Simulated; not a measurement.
## The Cr2NOS MXene monolayer between two gates

How does the Cr2NOS MXene monolayer take up charge from its gate?

Method: plane-wave DFT, PBE-D3(BJ), built-in PAW, in the first sound run; inputs show where later runs differ.

This is a report of a sequence of runs, with most program output left out.

### Step 1. Starting point

The cell holds 5 atoms: 1 S, 2 Cr, 1 N and 1 O. Its edges and angles: a = 2.764 Å, b = 2.764 Å, c = 40.790 Å, α = 90.0°, β = 90.0°, γ = 120.0°. Vacuum lies along c.

### Step 2. Relaxing the slab

The starting cell is a guess, so the in-plane lattice and the atoms are relaxed first, with the slab cut off from its images along the normal.

File input.yaml:

```yaml
crystal:
  lattice:
    - [2.764476, 0.0, 0.0]
    - [-1.382238, 2.3941064442, 0.0]
    - [0.0, 0.0, 40.7899742894]
  atoms:
    - { symbol: S, position: [0.3333333333, 0.6666666667, 0.4400591153] }
    - { symbol: Cr, position: [0.6666666667, 0.3333333333, 0.4806930076], spin: 2.0 }
    - { symbol: "N", position: [0.0, 0.0, 0.507434593] }
    - { symbol: Cr, position: [0.3333333333, 0.6666666667, 0.5341761783], spin: 2.0 }
    - { symbol: O, position: [0.6666666667, 0.3333333333, 0.5599408847] }
  periodic: [true, true, false]
magnetization:
  spin_polarized: true
kpoints:
  mp_grid: { grid: [12, 12, 1] }
hamiltonian:
  xc: pbe
  dispersion: d3bj
scf:
  occupations: { method: fermi_dirac, width: 0.05 }
  convergence: { dr2_threshold: 1.0e-09 }
relax:
  f_tol: 0.004
  max_steps: 90
  cell: {}
output:
  write_potential: true
  write_density: true
  volumetric_format: npy
```

Launch:

```bash
dft run input.yaml --threads 4 --pin off --max-ram 12288MiB --backend cpu --events-out ev --progress --plain --runs-dir out
```

Run time: 2.9 min. Hardware: 4 threads of Arm Neoverse V2, shared host; peak memory 0.84 GiB.

Relaxation path:

| step | energy less that of the first step (eV) | largest force component (eV/Å) | volume (Å³) |
| --- | --- | --- | --- |
| 1 | 0.0000 | 2.6460 | 269.97 |
| 2 | -0.4515 | 1.3759 | 286.05 |
| 3 | -0.7439 | 0.5944 | 313.79 |
| 4 | -0.7661 | 0.4249 | 313.45 |
| 5 | -0.7432 | 1.0523 | 314.27 |
| 6 | -0.7821 | 0.1337 | 313.26 |
| 7 | -0.7820 | 0.1820 | 313.22 |
| 8 | -0.7846 | 0.0218 | 312.72 |
| 9 | -0.7848 | 0.0091 | 312.36 |
| 10 | -0.7847 | 0.0007 | 312.44 |
| 11* | -0.8505 | 0.0097 | 312.44 |
| 12 | -0.8534 | 0.0317 | 316.64 |
| 13 | -0.8530 | 0.1036 | 316.73 |
| 14 | -0.8535 | 0.0008 | 316.50 |
| 15* | -0.8557 | 0.0005 | 316.50 |

Relaxation steps marked * repeat the geometry before them on a plane-wave basis chosen anew for their cell, so energy and pressure can jump there. Relaxation steps 5, 7, 13 were tried and not accepted.

The run keeps the 6 symmetry operations that it works with, so distortions that break them were not tested.

| cell as run | before | after | change |
| --- | --- | --- | --- |
| a (Å) | 2.764 | 2.993 | +8.3 % |
| b (Å) | 2.764 | 2.993 | +8.3 % |

The atoms that moved most (Å, along periodic axes as changes of fractional coordinates times the final cell, across vacuum about the mean position):

| atom | dx | dy | dz | length |
| --- | --- | --- | --- | --- |
| O5 | 0.000 | 0.000 | -0.119 | 0.119 |
| S1 | 0.000 | 0.000 | 0.098 | 0.098 |
| N3 | 0.000 | 0.000 | -0.078 | 0.078 |
| Cr4 | 0.000 | 0.000 | 0.058 | 0.058 |
| Cr2 | 0.000 | 0.000 | 0.041 | 0.041 |

The relaxed structure:

```cif
data_structure
_symmetry_space_group_name_H-M 'P 1'
_symmetry_Int_Tables_number 1
_cell_length_a 2.9933
_cell_length_b 2.9933
_cell_length_c 40.7900
_cell_angle_alpha 90.000
_cell_angle_beta 90.000
_cell_angle_gamma 120.000
_cell_volume 316.50
loop_
_atom_site_label
_atom_site_type_symbol
_atom_site_fract_x
_atom_site_fract_y
_atom_site_fract_z
_atom_site_occupancy
S1 S 0.33333 0.66667 0.44246 1
Cr2 Cr 0.66667 0.33333 0.48170 1
N3 N 0.00000 0.00000 0.50553 1
Cr4 Cr 0.33333 0.66667 0.53559 1
O5 O 0.66667 0.33333 0.55702 1
```

Numbers from this step:

| Quantity | Value |
| --- | --- |
| energy at zero smearing | -8611.8805 eV |
| total moment | 0.4916 μB |
| site moments | 0.09134, -1.711, 0.03440, 1.992, -0.01032 μB |

Site moment by atom:

| atom | site moment (μB) |
| --- | --- |
| S1 | 0.09 |
| Cr2 | -1.71 |
| N3 | 0.03 |
| Cr4 | 1.99 |
| O5 | -0.01 |

The lattice constant a goes from 2.764 to 2.993 Å.

### Step 3. Gated layer, added electrons 0

The slab is cut off from its images along the normal. A charged sheet stands for each gate, the layer takes the opposite charge, and a barrier ahead of the sheet keeps electrons from leaking to it. The uncharged case sets the zero; a dense mesh is needed because few carriers fill a small part of the zone.

The cell differs from the one that the last finished run ended in (c 40.790 → 39.573 Å).

File input.yaml:

```yaml
crystal:
  lattice:
    - [2.9932552246, 0.0, 0.0]
    - [-1.4966276123, 2.5922350645, 0.0]
    - [0.0, 0.0, 39.5726926109]
  atoms:
    - { symbol: S, position: [0.3333333333, 0.6666666667, 0.4409606435], spin: 0.09 }
    - { symbol: Cr, position: [0.6666666667, 0.3333333333, 0.4814077439], spin: -1.71 }
    - { symbol: "N", position: [0.0, 0.0, 0.5059696988], spin: 0.03 }
    - { symbol: Cr, position: [0.3333333333, 0.6666666667, 0.536952743], spin: 1.99 }
    - { symbol: O, position: [0.6666666667, 0.3333333333, 0.5590393565], spin: -0.01 }
  periodic: [true, true, false]
  symmetry: { detect: true }
magnetization:
  spin_polarized: true
kpoints:
  mp_grid: { grid: [60, 60, 1] }
  band_path:
    path: [[0, 0, 0], [0.5, 0, 0], [0.33333333, 0.33333333, 0], [0, 0, 0]]
    npoints: 16
hamiltonian:
  xc: pbe
  dispersion: d3bj
scf:
  occupations: { method: fermi_dirac, width: 0.02585 }
  convergence: { dr2_threshold: 1.0e-10 }
output:
  forces: true
  eigenvalues: true
  dos: { projected: true, e_range: [-3, 3], de: 0.01 }
  write_potential: true
  write_density: true
  volumetric_format: npy
  elf: true
external_charges:
  - { charge: 0, barrier: 10, axis: 3, height: 25.623, sigma: 0.25 }
  - { charge: 0, barrier: 10, axis: 3, height: 13.95, sigma: 0.25 }
```

Elapsed: 5.8 min, on 4 threads; peak memory 4 GiB; 23 min of CPU time.

Numbers from this step:

| Item | Value |
| --- | --- |
| energy at zero smearing | -8611.8797 eV |
| total moment | 0.4788 μB |
| site moments | 0.09231, -1.723, 0.03603, 1.993, -0.01237 μB |
| potential beyond the upper barrier and gate, less the barrier, from the Fermi level | 6.544 eV |

Running mean over a fixed 2.8 Å (it still follows the layers) of the planar mean; beyond a gate it holds the 10 eV model barrier. Electron's electrostatic potential energy less the Fermi level against z:

| z (Å) | electron's electrostatic potential energy less the Fermi level (eV) |
| --- | --- |
| 4 | 15.5 |
| 5 | 15.5 |
| 6 | 15.5 |
| 7 | 15.5 |
| 8 | 15.5 |
| 9 | 15.5 |
| 10 | 15.5 |
| 11 | 15.5 |
| 12 | 15.5 |
| 13 | 13.9 |
| 14 | 10.3 |
| 15 | 6.57 |
| 16 | 2.10 |
| 17 | -2.55 |
| 18 | -8.07 |
| 19 | -9.84 |
| 20 | -11.0 |
| 21 | -10.4 |
| 22 | -5.51 |
| 23 | 0.928 |
| 24 | 6.13 |
| 25 | 9.30 |
| 26 | 12.9 |
| 27 | 16.2 |
| 28 | 16.5 |
| 29 | 16.5 |
| 30 | 16.5 |
| 31 | 16.5 |
| 32 | 16.5 |
| 33 | 16.5 |
| 34 | 16.5 |
| 35 | 16.5 |
| 36 | 16.5 |

The density of states has structure finer than the step of the table below, so its rows give means over 0.1 eV, whole bins alone (the curve runs from -3 to 2 eV). Peaks (eV: height): total -2.73: 8.77, -1.07: 18.2, -0.70: 10.7, -0.26: 10.4, 1.52: 10.5, 1.62: 12.4, 1.82: 9.61; up -2.73: 6.78, -1.18: 5.79, -1.07: 16.8, -0.70: 9.93, 1.01: 3.94, 1.62: 8.95, 1.88: 4.67; down -2.83: 4.50, -0.26: 7.58, -0.06: 4.15, 1.31: 4.03, 1.52: 9.97, 1.61: 4.26, 1.82: 5.59.

The density of states by energy, zero at the Fermi level; means over each step; values in states/eV a cell:

| energy (eV) | total | up | down |
| --- | --- | --- | --- |
| -2.9 | 2.31 | 0.944 | 1.36 |
| -2.8 | 4.41 | 1.45 | 2.95 |
| -2.7 | 5.54 | 3.73 | 1.81 |
| -2.6 | 2.59 | 1.20 | 1.39 |
| -2.5 | 2.29 | 0.897 | 1.39 |
| -2.4 | 2.48 | 0.866 | 1.62 |
| -2.3 | 2.35 | 1.18 | 1.17 |
| -2.2 | 2.02 | 0.570 | 1.45 |
| -2.1 | 1.62 | 0.566 | 1.05 |
| -2.0 | 1.66 | 0.573 | 1.09 |
| -1.9 | 1.98 | 0.597 | 1.39 |
| -1.8 | 1.52 | 0.644 | 0.878 |
| -1.7 | 1.41 | 0.776 | 0.639 |
| -1.6 | 2.11 | 1.72 | 0.390 |
| -1.5 | 2.13 | 1.89 | 0.246 |
| -1.4 | 1.75 | 1.66 | 0.0916 |
| -1.3 | 1.67 | 0.178 | 1.49 |
| -1.2 | 4.87 | 2.48 | 2.39 |
| -1.1 | 7.13 | 5.56 | 1.58 |
| -1.0 | 2.65 | 1.35 | 1.30 |
| -0.9 | 1.23 | 0.116 | 1.11 |
| -0.8 | 2.26 | 1.36 | 0.901 |
| -0.7 | 6.15 | 5.38 | 0.769 |
| -0.6 | 2.50 | 2.32 | 0.188 |
| -0.5 | 1.11 | 1.04 | 0.0729 |
| -0.4 | 1.29 | 1.04 | 0.255 |
| -0.3 | 6.30 | 2.26 | 4.04 |
| -0.2 | 7.02 | 2.08 | 4.94 |
| -0.1 | 4.39 | 1.76 | 2.63 |
| 0.0 | 3.99 | 1.75 | 2.24 |
| 0.1 | 2.62 | 1.37 | 1.25 |
| 0.2 | 2.00 | 0.276 | 1.72 |
| 0.3 | 0.871 | 0 | 0.871 |
| 0.4 | 0.702 | 0 | 0.702 |
| 0.5 | 0.893 | 0 | 0.893 |
| 0.6 | 0.930 | 0 | 0.930 |
| 0.7 | 0 | 0 | 0 |
| 0.8 | 0.742 | 0.742 | 0 |
| 0.9 | 1.98 | 1.98 | 0 |
| 1.0 | 3.16 | 3.16 | 0 |
| 1.1 | 2.14 | 2.14 | 0 |
| 1.2 | 1.26 | 1.21 | 0.0536 |
| 1.3 | 3.30 | 0.929 | 2.37 |
| 1.4 | 2.25 | 0.622 | 1.63 |
| 1.5 | 5.23 | 0.750 | 4.48 |
| 1.6 | 9.46 | 6.07 | 3.39 |
| 1.7 | 5.93 | 3.90 | 2.03 |
| 1.8 | 7.07 | 3.75 | 3.32 |
| 1.9 | 5.80 | 3.63 | 2.17 |

Projected DOS per atom over height of the atomic layer and energy from the Fermi level. Layers: S Cr N Cr O from below.

Values in states/eV, 22 rows by 5 columns, each cell a mean:
```
0.67 2.20 0.26 2.25 0.37
0.60 2.69 0.30 3.14 0.64
0.27 0.90 0.15 1.90 0.14
0.18 1.05 0.09 0.51 0.04
0.09 1.76 0.19 0.42 0.10
0.01 0.21 0.04 0.07 0.01
0.30 0.34 0.15 0.10 0.03
0.37 0.48 0.18 0.13 0.06
0.56 1.06 0.29 0.82 0.37
0.78 2.84 0.40 1.38 0.43
0.30 1.00 0.17 0.80 0.23
0.28 0.46 0.24 2.44 0.19
0.20 0.69 0.15 0.72 0.13
0.34 1.27 0.35 2.52 0.74
0.25 1.04 0.20 0.45 0.24
0.60 0.65 0.06 0.75 0.07
0.59 0.68 0.08 0.09 0.05
0.73 0.80 0.10 0.05 0.07
0.99 0.58 0.19 0.09 0.20
1.17 0.44 0.27 0.14 0.30
2.39 0.55 0.44 0.21 0.46
1.40 0.50 0.26 0.14 0.47
```
Columns: height of the atomic layer (Å) from 17.4 to 22.1 (not evenly spaced); rows upwards: energy from the Fermi level (eV) from -2.98 to 1.97.

Projected DOS per atom, spin up over height of the atomic layer and energy from the Fermi level. Layers: S Cr N Cr O from below.

Values in states/eV, 22 rows by 5 columns, each cell a mean:
```
0.36 1.78 0.15 0.73 0.28
0.41 2.11 0.12 1.35 0.56
0.05 0.43 0.02 0.08 0.03
0.12 0.95 0.07 0.16 0.03
0.09 1.76 0.19 0.42 0.10
0.01 0.21 0.04 0.07 0.01
0.00 0.00 0.00 0.00 0.00
0.03 0.01 0.01 0.02 0.01
0.17 0.09 0.11 0.70 0.33
0.11 0.15 0.20 1.17 0.39
0.12 0.14 0.10 0.75 0.21
0.24 0.22 0.20 2.43 0.17
0.06 0.05 0.04 0.69 0.06
0.20 0.23 0.18 2.44 0.61
0.18 0.16 0.03 0.35 0.09
0.58 0.43 0.05 0.74 0.07
0.38 0.19 0.03 0.07 0.03
0.35 0.13 0.03 0.03 0.03
0.43 0.12 0.10 0.06 0.07
0.49 0.11 0.10 0.09 0.08
1.52 0.27 0.25 0.15 0.20
0.57 0.17 0.08 0.07 0.12
```
Columns: height of the atomic layer (Å) from 17.4 to 22.1 (not evenly spaced); rows upwards: energy from the Fermi level (eV) from -2.98 to 1.97.

Projected DOS per atom, spin down over height of the atomic layer and energy from the Fermi level. Layers: S Cr N Cr O from below.

Values in states/eV, 22 rows by 5 columns, each cell a mean:
```
0.31 0.42 0.11 1.52 0.09
0.18 0.57 0.18 1.79 0.09
0.22 0.47 0.13 1.82 0.11
0.06 0.10 0.02 0.35 0.01
0.00 0.00 0.00 0.00 0.00
0.00 0.00 0.00 0.00 0.00
0.30 0.34 0.15 0.10 0.03
0.34 0.46 0.17 0.11 0.05
0.39 0.97 0.17 0.12 0.03
0.66 2.70 0.20 0.21 0.04
0.19 0.87 0.07 0.05 0.02
0.05 0.25 0.04 0.01 0.02
0.14 0.64 0.10 0.03 0.07
0.14 1.04 0.17 0.09 0.12
0.07 0.89 0.17 0.10 0.15
0.02 0.22 0.01 0.01 0.00
0.20 0.49 0.05 0.02 0.02
0.38 0.67 0.06 0.03 0.04
0.57 0.46 0.10 0.03 0.13
0.68 0.33 0.17 0.05 0.22
0.87 0.28 0.19 0.06 0.26
0.83 0.32 0.18 0.07 0.36
```
Columns: height of the atomic layer (Å) from 17.4 to 22.1 (not evenly spaced); rows upwards: energy from the Fermi level (eV) from -2.98 to 1.97.

Deep bands are left out, so band numbers here count from the lowest band kept and differ from the log's. The electronic bands at the labelled points (eV, zero at the Fermi level; # counts the bands kept):

| point | up #10 | up #11 | up #12 | up #13 | down #10 | down #11 | down #12 | down #13 |
| --- | --- | --- | --- | --- | --- | --- | --- | --- |
| Γ | -0.20 | 0.23 | 0.23 | 0.94 | -0.16 | 0.18 | 0.18 | 1.31 |
| halfway | -1.19 | -0.61 | 0.01 | 0.88 | -1.30 | 0.11 | 0.11 | 1.50 |
| M | -1.01 | -0.71 | -0.54 | 0.83 | -1.30 | -0.36 | -0.06 | 1.53 |
| halfway | -1.06 | -0.75 | -0.24 | 1.26 | -0.82 | -0.27 | -0.15 | 1.57 |
| K | -1.07 | -0.82 | -0.02 | 1.53 | -0.64 | -0.34 | -0.29 | 1.50 |
| halfway | -1.16 | -0.64 | -0.11 | 1.08 | -1.21 | -0.30 | 0.49 | 1.25 |
| Γ | -0.20 | 0.23 | 0.23 | 0.94 | -0.16 | 0.18 | 0.18 | 1.31 |

Spin density in the ca plane at fractional y = 0.333, with atoms of Cr and O within 0.2 Å of it.

Ten even steps from '0' (-2.8 e/Å³) to '9' (0.2 e/Å³), each cell a mean:
```
99999999999999999999878999999999999999999999
99999999999999999998536899999999999999999999
99999999999999999997305899999999999999999999
99999999999999999998647899999999999999999999
99999999999999999999888999999999999999999999
99999999999999999999999999999999999999999999
99999999999999999999999999999999999999999999
99999999999999999999999999999999999999999999
```
Columns run along c (16.0 Å, from fractional 0.29 to 0.70 of the cell), rows up along a (3.0 Å). Atoms in or near the plane, at fractional coordinates: Cr at (0.48, 0.67), O at (0.56, 0.67).

Valence density in the ca plane at fractional y = 0.333, with atoms of Cr and O within 0.2 Å of it. It is the smooth field of the valence electrons, not physical close to the nuclei.

Ten steps, logarithmic in the rise over the least value, from '0' (0 e/Å³) to '9' (20 e/Å³), each cell a mean:
```
00000000000000011222454221123432000000000000
00000000000000001125897311125664100000000000
00000000000000001125998411136775200000000000
00000000000000001124786311125664100000000000
00000000000000012222443221123332000000000000
00000000000000122222122222222110000000000000
00000000000000123322112232232100000000000000
00000000000000122222222222222210000000000000
```
Columns run along c (16.0 Å, from fractional 0.29 to 0.70 of the cell), rows up along a (3.0 Å). Atoms in or near the plane, at fractional coordinates: Cr at (0.48, 0.67), O at (0.56, 0.67).

ELF of down spins in the ca plane at fractional y = 0.333, with atoms of Cr and O within 0.2 Å of it. It is the smooth field of the valence electrons, not physical close to the nuclei.

Values, 5 rows by 16 columns, each cell a mean:
```
0.00 0.00 0.00 0.00 0.00 0.03 0.22 0.39 0.37 0.33 0.18 0.58 0.75 0.23 0.01 0.00
0.00 0.00 0.00 0.00 0.00 0.01 0.04 0.14 0.67 0.63 0.16 0.62 0.71 0.35 0.02 0.00
0.00 0.00 0.00 0.00 0.00 0.03 0.22 0.38 0.37 0.34 0.18 0.58 0.75 0.24 0.01 0.00
0.00 0.00 0.00 0.00 0.00 0.14 0.65 0.74 0.28 0.39 0.31 0.11 0.22 0.03 0.00 0.00
0.00 0.00 0.00 0.00 0.00 0.14 0.66 0.74 0.28 0.39 0.32 0.11 0.22 0.03 0.00 0.00
```
Columns run along c (16.0 Å, from fractional 0.26 to 0.66 of the cell), rows up along a (3.0 Å). Atoms in or near the plane, at fractional coordinates: Cr at (0.48, 0.67), O at (0.56, 0.67).

There is no gap.

### Step 4. Gated layer, added electrons 1×10¹³ per cm²

input.yaml, the sections that differ from step 3:

```yaml
total_charge: -0.00776
kpoints:
  mp_grid: { grid: [60, 60, 1] }
output:
  forces: true
  eigenvalues: true
  write_potential: true
  write_density: true
  volumetric_format: npy
external_charges:
  - { charge: 0, barrier: 10, axis: 3, height: 25.623, sigma: 0.25 }
  - { charge: 0.00388, axis: 3, height: 27.123, sigma: 0.5 }
  - { charge: 0, barrier: 10, axis: 3, height: 13.95, sigma: 0.25 }
  - { charge: 0.00388, axis: 3, height: 12.45, sigma: 0.5 }
# crystal, magnetization, hamiltonian, scf: as in step 3
```

It took 5.3 min on 4 threads; peak memory 4 GiB; 21 min of CPU time.

This step gave:

```
energy at zero smearing                                                             : -8611.9252 eV
total moment                                                                        : 0.4804 μB
site moments                                                                        : 0.09207, -1.724, 0.03609, 1.995, -0.01140 μB
potential beyond the upper barrier and gate, less the barrier, from the Fermi level : 6.145 eV
```

Force by atom:

| atom | x (eV/Å) | y (eV/Å) | z (eV/Å) | size |
| --- | --- | --- | --- | --- |
| S1 | 0.0000 | 0.0000 | -0.0180 | 0.0180 |
| Cr2 | 0.0000 | 0.0000 | 0.0542 | 0.0542 |
| N3 | 0.0000 | 0.0000 | -0.0309 | 0.0309 |
| Cr4 | 0.0000 | 0.0000 | -0.0142 | 0.0142 |
| O5 | 0.0000 | 0.0000 | 0.0121 | 0.0121 |

Against the uncharged case this takes +0.38 V.

### Step 5. Gated layer, added electrons -1×10¹³ per cm²

Changes to input.yaml since step 4:

```diff
@@ -15,3 +15,3 @@
   spin_polarized: true
-total_charge: -0.00776
+total_charge: 0.00776
 kpoints:
@@ -32,4 +32,4 @@
   - { charge: 0, barrier: 10, axis: 3, height: 25.623, sigma: 0.25 }
-  - { charge: 0.00388, axis: 3, height: 27.123, sigma: 0.5 }
+  - { charge: -0.00388, axis: 3, height: 27.123, sigma: 0.5 }
   - { charge: 0, barrier: 10, axis: 3, height: 13.95, sigma: 0.25 }
-  - { charge: 0.00388, axis: 3, height: 12.45, sigma: 0.5 }
+  - { charge: -0.00388, axis: 3, height: 12.45, sigma: 0.5 }
```

Wall time 5.4 min (4 threads); peak memory 4 GiB.

Against the uncharged case this takes -0.38 V.

### Step 6. Gated layer, added electrons 3×10¹³ per cm²

Changes to input.yaml since step 5:

```diff
@@ -15,3 +15,3 @@
   spin_polarized: true
-total_charge: 0.00776
+total_charge: -0.023278
 kpoints:
@@ -32,4 +32,4 @@
   - { charge: 0, barrier: 10, axis: 3, height: 25.623, sigma: 0.25 }
-  - { charge: -0.00388, axis: 3, height: 27.123, sigma: 0.5 }
+  - { charge: 0.011639, axis: 3, height: 27.123, sigma: 0.5 }
   - { charge: 0, barrier: 10, axis: 3, height: 13.95, sigma: 0.25 }
-  - { charge: -0.00388, axis: 3, height: 12.45, sigma: 0.5 }
+  - { charge: 0.011639, axis: 3, height: 12.45, sigma: 0.5 }
```

Run time: 5.2 min. Hardware: 4 threads; peak memory 4 GiB; 21 min of CPU time.

Against the uncharged case this takes +1.13 V.

### Step 7. Gated layer, added electrons -3×10¹³ per cm²

Changes to input.yaml since step 6:

```diff
@@ -15,3 +15,3 @@
   spin_polarized: true
-total_charge: -0.023278
+total_charge: 0.023278
 kpoints:
@@ -32,4 +32,4 @@
   - { charge: 0, barrier: 10, axis: 3, height: 25.623, sigma: 0.25 }
-  - { charge: 0.011639, axis: 3, height: 27.123, sigma: 0.5 }
+  - { charge: -0.011639, axis: 3, height: 27.123, sigma: 0.5 }
   - { charge: 0, barrier: 10, axis: 3, height: 13.95, sigma: 0.25 }
-  - { charge: 0.011639, axis: 3, height: 12.45, sigma: 0.5 }
+  - { charge: -0.011639, axis: 3, height: 12.45, sigma: 0.5 }
```

Run time: 5.1 min. Hardware: 4 threads; peak memory 4 GiB; 20 min of CPU time.

Against the uncharged case this takes -1.14 V.

### Step 8. Gated layer, added electrons 10×10¹³ per cm²

input.yaml, the sections that differ from step 7:

```yaml
total_charge: -0.077592
kpoints:
  mp_grid: { grid: [60, 60, 1] }
  band_path:
    path: [[0, 0, 0], [0.5, 0, 0], [0.33333333, 0.33333333, 0], [0, 0, 0]]
    npoints: 16
output:
  forces: true
  eigenvalues: true
  dos: { projected: true, e_range: [-3, 3], de: 0.01 }
  write_potential: true
  write_density: true
  volumetric_format: npy
  elf: true
external_charges:
  - { charge: 0, barrier: 10, axis: 3, height: 25.623, sigma: 0.25 }
  - { charge: 0.038796, axis: 3, height: 27.123, sigma: 0.5 }
  - { charge: 0, barrier: 10, axis: 3, height: 13.95, sigma: 0.25 }
  - { charge: 0.038796, axis: 3, height: 12.45, sigma: 0.5 }
# crystal, magnetization, hamiltonian, scf: as in step 7
```

Elapsed: 5.6 min, on 4 threads; peak memory 4 GiB; 22 min of CPU time.

Running mean over a fixed 2.8 Å (it still follows the layers) of the planar mean; beyond a gate it holds the 10 eV model barrier. Table of electron's electrostatic potential energy less the Fermi level by z:

| z (Å) | electron's electrostatic potential energy less the Fermi level (eV) |
| --- | --- |
| 4 | 12.0 |
| 5 | 12.0 |
| 6 | 12.0 |
| 7 | 12.0 |
| 8 | 12.0 |
| 9 | 12.0 |
| 10 | 12.0 |
| 11 | 12.0 |
| 12 | 12.2 |
| 13 | 11.0 |
| 14 | 8.20 |
| 15 | 5.29 |
| 16 | 1.51 |
| 17 | -2.73 |
| 18 | -8.10 |
| 19 | -9.84 |
| 20 | -11.0 |
| 21 | -10.4 |
| 22 | -5.65 |
| 23 | 0.409 |
| 24 | 4.94 |
| 25 | 7.25 |
| 26 | 9.99 |
| 27 | 12.6 |
| 28 | 12.7 |
| 29 | 12.6 |
| 30 | 12.6 |
| 31 | 12.6 |
| 32 | 12.6 |
| 33 | 12.6 |
| 34 | 12.6 |
| 35 | 12.6 |
| 36 | 12.6 |

Against the uncharged case this takes +3.76 V.

(Part 1 of 2 ends here.)

[Logs are printed without paths, hosts, clocks, repeated set-up lines and the standing remarks that a program may print on its own settings, such as how far it seeks lower states.]

[Hosts, paths, dates, database ids (printed as entryN), source tags and the programs' standing remarks are cut or masked in the printed files.]

[Maps of the electrostatic potential energy from the program leave out the sawtooth potential of an applied field or a dipole correction, so their vacuum need not be flat; planar profiles and work functions include it.]

[The density of states shown here was stored with 400 of the rows of the run's finer table, so its peaks can read low, often by over a quarter, or be missed, and its means over a window can be off by a tenth or more.]
